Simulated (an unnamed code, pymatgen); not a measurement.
# Powder pattern of SrCuS2

Space group Cmcm (no. 63), a = 4.1069 Å, b = 19.1413 Å, c = 4.5458 Å.

```
site  atom    x       y    z
  4c    Sr    0  0.6652  3/4
  4c    Cu    0  0.9354  3/4
  4c     S    0  0.8192  3/4
  4c     S  1/2  0.5506  3/4
```

A made-up structure: cell and coordinates come from a PBEsol relaxation of a made-up starting structure.

Give the powder pattern for neutrons of λ = 1.225 Å, 2θ from 5° to 45° (lines of intensity 1 or more; no thermal factor).

```csv
2θ (°),d (Å),I,hkl
7.339,9.5706,11.9,020
14.708,4.7853,7.7,040
17.548,4.0155,41.8,110
20.432,3.4534,41.5,130
21.421,3.2958,33.9,041
22.138,3.1902,1.7,060
23.486,3.0095,100.0,111
25.268,2.8003,7.1,150
25.740,2.7499,13.8,131
27.131,2.6113,5.6,061
29.665,2.3927,34.1,080
29.772,2.3842,7.8,151
31.221,2.2761,44.1,170
31.267,2.2729,52.0,002
32.160,2.2114,1.3,022
33.630,2.1173,13.3,081
34.708,2.0535,42.8,200
34.715,2.0531,2.9,042
35.029,2.0352,30.4,171
35.524,2.0078,1.1,220
36.077,1.9780,21.1,112
37.325,1.9141,10.0,0 10 0
37.642,1.8986,26.1,132
37.848,1.8886,3.5,190
37.880,1.8870,2.5,240
38.644,1.8511,1.2,062
40.617,1.7648,5.8,152
40.632,1.7641,1.4,0 10 1
41.120,1.7441,11.0,191
41.150,1.7428,19.9,241
41.553,1.7267,1.0,260
43.639,1.6479,33.7,082
44.600,1.6142,4.5,261
44.771,1.6083,45.9,172
44.950,1.6022,2.7,1 11 0
```

The strongest lines are 111 at 23.49°, 002 at 31.27° and 172 at 44.77°. These are simulated lines (pymatgen; kinematic powder neutron diffraction, constant wavelength, bound coherent scattering lengths of natural elements, Lorentz factor 1/(sin² θ cos θ), nuclear scattering alone).

Intensity goes as |F|² × multiplicity × Lorentz factor, with F = Σ b exp(−B s²) × Σ exp 2πi(hx + ky + lz) over the elements, s = sin θ/λ (b in fm):

| hkl | s (Å⁻¹) | Sr: b·T × phase sum | Cu: b·T × phase sum | S: b·T × phase sum | abs F | m | L | I |
| --- | --- | --- | --- | --- | --- | --- | --- | --- |
| 111 | 0.166 | 7.02 × (-3.45) | 7.72 × (-1.58) | 2.85 × (-2.38) | 43.1 | 8 | 24.7 | 100.0 |
| 110 | 0.125 | 7.02 × (-2.03) | 7.72 × (3.67) | 2.85 × (5.48) | 29.7 | 4 | 43.5 | 41.8 |
| 170 | 0.220 | 7.02 × (-2.22) | 7.72 × (-3.82) | 2.85 × (-2.83) | 53.2 | 4 | 14.3 | 44.1 |

For 111, |F| is 53 % of what all atoms in phase would give; for 110 it is 36 %.

Measured cost of the runs behind these results (SrCuS2), all on 4 threads of Arm Neoverse V2, shared host:

| program | run | level | atoms | k-mesh | cutoff | wall time |
| --- | --- | --- | --- | --- | --- | --- |
| pymatgen | neutron powder pattern | – | – | – | – | 1.2 s |
| unnamed code | cell relaxation | PBEsol, spin-polarised | 8 | 7×7×6 | 420 eV | 94 s |

[Logs are printed without paths, hosts, clocks, repeated set-up lines and the standing remarks that a program may print on its own settings, such as how far it seeks lower states.]

[A formula made up here can match a known compound.]
